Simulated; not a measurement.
Records of electronic-structure calculations.

**Convergence of a linear-scaling basis for random alloy of the diamond Si-C (dilute carbon) line, x = 0.0938 (64 atoms)**

The cell holds 64 atoms: 58 Si and 6 C. Cell: a = 10.581 Å, b = 10.581 Å, c = 10.581 Å, α = 90.0°, β = 90.0°, γ = 90.0°. It derives from Si (diamond Si-C (dilute carbon)) and C, repeated 2×2×2. diamond Si-C (dilute carbon): 64 atoms, 6 of 64 Si sites given to C at random, cell and internal coordinates interpolated linearly between the end members (Vegard's rule); not relaxed, displaced by a Gaussian of 0.02 A. Lattice constants are starting values near those of PBE.

| Item | Value |
| --- | --- |
| method | Kohn-Sham DFT, PBE, PAW (set soft_2), plane waves (and 3 further levels or steps) |
| program | unnamed code |
| settings of one run | cutoff 420 eV, 1×1×1 k-mesh, fixed occupations, threads 4, repeats 1×1×1, PAW set soft 2 |
| cost | 11 runs, 9.2 min in all on 4 threads of Intel Xeon Platinum 8559C (Emerald Rapids), shared host (the runs of this entry) |
| notes | One k-point samples the zone, so gaps and level spacings can miss the band edges. The geometry was built by rule, was displaced at random and isn’t relaxed at this level: its force components are 1.0 eV/Å r.m.s. The host structure and its lattice constant were typed by rule, without a check against the phase diagram. |
| free energy per atom | -599.2951 eV/atom |
| density | 2.384 g/cm³ |
| pressure | 3.706 GPa |
| r.m.s. force component | 1.033 eV/Å |
| spacing of highest filled and lowest empty level | 0.3569 eV |
| wall time of the 11 DFT runs | 9.2 min |

Against plane waves at 750 eV, the forces differ by 0.075 meV/Å (0.0073 %) with support functions medium, and by 0.01 meV/Å in the closest run (support functions high). At 64 atoms the fastest of the runs at a preset level, support functions low, takes 4.3 times the time of plane waves, in 10 SCF cycles against 9.

[Hosts, paths, dates, database ids (printed as entryN), source tags and the programs' standing remarks are cut or masked in the printed files.]
